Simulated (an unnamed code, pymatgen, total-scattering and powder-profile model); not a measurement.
## Nanoparticles of Li₂CoCl₂F₂: total scattering

```cif
data_sample
_cell_length_a 6.32277
_cell_length_b 9.78391
_cell_length_c 3.14685
_cell_angle_alpha 90.0000
_cell_angle_beta 90.0000
_cell_angle_gamma 90.0000
_space_group_name_H-M_alt 'Cmmm'
_space_group_IT_number 65
loop_
_space_group_symop_operation_xyz
  'x,y,z'
  '-x,-y,-z'
  '-x,-y,z'
  'x,y,-z'
  'x,-y,-z'
  '-x,y,z'
  '-x,y,-z'
  'x,-y,z'
  'x+1/2,y+1/2,z'
  '-x+1/2,-y+1/2,-z'
  '-x+1/2,-y+1/2,z'
  'x+1/2,y+1/2,-z'
  'x+1/2,-y+1/2,-z'
  '-x+1/2,y+1/2,z'
  '-x+1/2,y+1/2,-z'
  'x+1/2,-y+1/2,z'
loop_
_atom_site_label
_atom_site_type_symbol
_atom_site_fract_x
_atom_site_fract_y
_atom_site_fract_z
_atom_site_occupancy
  Co1 Co 0.000000 0.000000 0.000000 1
  Cl1 Cl 0.26462 0.000000 0.500000 1
  F1 F 0.500000 0.28318 0.000000 1
  Li1 Li 0.250000 0.250000 0.500000 1
```

The structure is made up (other elements in a known structure type) and was relaxed with DFT (PBEsol) in that symmetry; it need not be stable.

The strongest bulk X-ray lines for comparison, Q = 2π/d in Å⁻¹: 1.183 (110), 1.284 (020), 2.321 (111), 2.569 (040), 2.817 (201), 3.050 (310), 3.096 (221), 3.361 (150), 3.813 (241), 3.910 (151), 3.975 (400), 3.993 (002), 4.733 (440), 4.748 (042).

Particles are cut from the crystal about its first atom and not relaxed, so they need not be stoichiometric, and a nominal size takes in whole layers of atoms alone. The x-ray intensity is calculated by the Debye equation, I(Q) = Σ fi fj sin(Qr)/(Qr), with B = 0.69 Å², in vacuum. Maxima above Q = 0.8 Å⁻¹ and a tenth of the highest that stand out by 2 % of it or more (shoulders and weak bumps aren't listed), 20 at most, are given as Q in Å⁻¹ (height with the highest as 100, FWHM above the lower neighbouring dip in Å⁻¹, a dash where overlap or the end of the range hides it). Those well below the first Bragg line are fringes of the particle's shape; in small particles that line itself broadens and may shift down.

A sphere (diameter 12 Å), Co7Cl20F18Li24, 69 atoms:

1.32 (97, 0.58), 2.60 (100, 0.73), 3.84 (69, -), 4.73 (37, -), 6.02 (29, -).

A sphere (diameter 24 Å), Co75Cl148F146Li152, 521 atoms:

1.25 (100, 0.29), 2.35 (48, -), 2.82 (61, -), 3.85 (55, 0.35), 4.75 (27, 0.28), 5.80 (17, 0.38), 6.26 (19, -), 6.83 (15, -).

A rod (diameter 7.2 Å, length along c 28.8 Å), Co9Cl20F18Li40, 87 atoms:

2.61 (100, -), 4.03 (81, -), 6.23 (35, -).

Another particle, a sphere, gives: 1.33 (73, -), 2.70 (100, 1.00), 3.90 (70, -).

**Question.** How large is it?

Scherrer's relation in Q reads D ≈ 2π × 0.9/ΔQ. The narrowest strong maximum with a readable width, at 2.70 Å⁻¹ with ΔQ = 1.00 Å⁻¹, gives 6 Å. That is rough: merged lines widen a maximum, a width read above overlapping tails runs narrow, and for a sphere the mean column length is 3/4 of the diameter; in other shapes each line measures the size along its own normal. The particle was a sphere (diameter 10 Å), Co3Cl8F10Li8, 29 atoms.

Small-angle scattering of one of these particles (intensity per atom):

```csv
Q (Å⁻¹),I
0.020,8.41e+03
0.024,8.4e+03
0.029,8.38e+03
0.036,8.36e+03
0.043,8.32e+03
0.053,8.26e+03
0.064,8.18e+03
0.078,8.06e+03
0.094,7.89e+03
0.115,7.64e+03
0.139,7.29e+03
0.169,6.79e+03
0.205,6.11e+03
0.249,5.22e+03
0.303,4.12e+03
0.367,2.86e+03
0.446,1.61e+03
0.542,631
0.658,122
0.798,35.7
0.969,80.8
1.177,115
1.429,117
```

Q: What do the Guinier range and the first minimum give?

ln I against Q² below Q Rg ≈ 1.1 gives Rg = 4.8 Å (from the coordinates, 4.7 Å). A uniform sphere has Rg = √(3/5) R, so R ≈ 6.2 Å, and its first minimum at QR = 4.49; the minimum of the full curve, at 0.769 Å⁻¹, gives R ≈ 5.8 Å. It is the sphere (diameter 12 Å).

Measured cost of this study's runs, whether or not they are used above (Li2CoCl2F2), all on 4 threads of Arm Neoverse V1, shared host:

| program | run | level | atoms | k-mesh | cutoff | wall time |
| --- | --- | --- | --- | --- | --- | --- |
| pymatgen | X-ray powder pattern | – | – | – | – | 1.8 s |
| unnamed code | cell relaxation | PBEsol, spin-polarised | 7 | 5×5×8 | 420 eV | 74 s |

[Logs are printed without paths, hosts, clocks, repeated set-up lines and the standing remarks that a program may print on its own settings, such as how far it seeks lower states.]

[A formula made up here can match a known compound.]
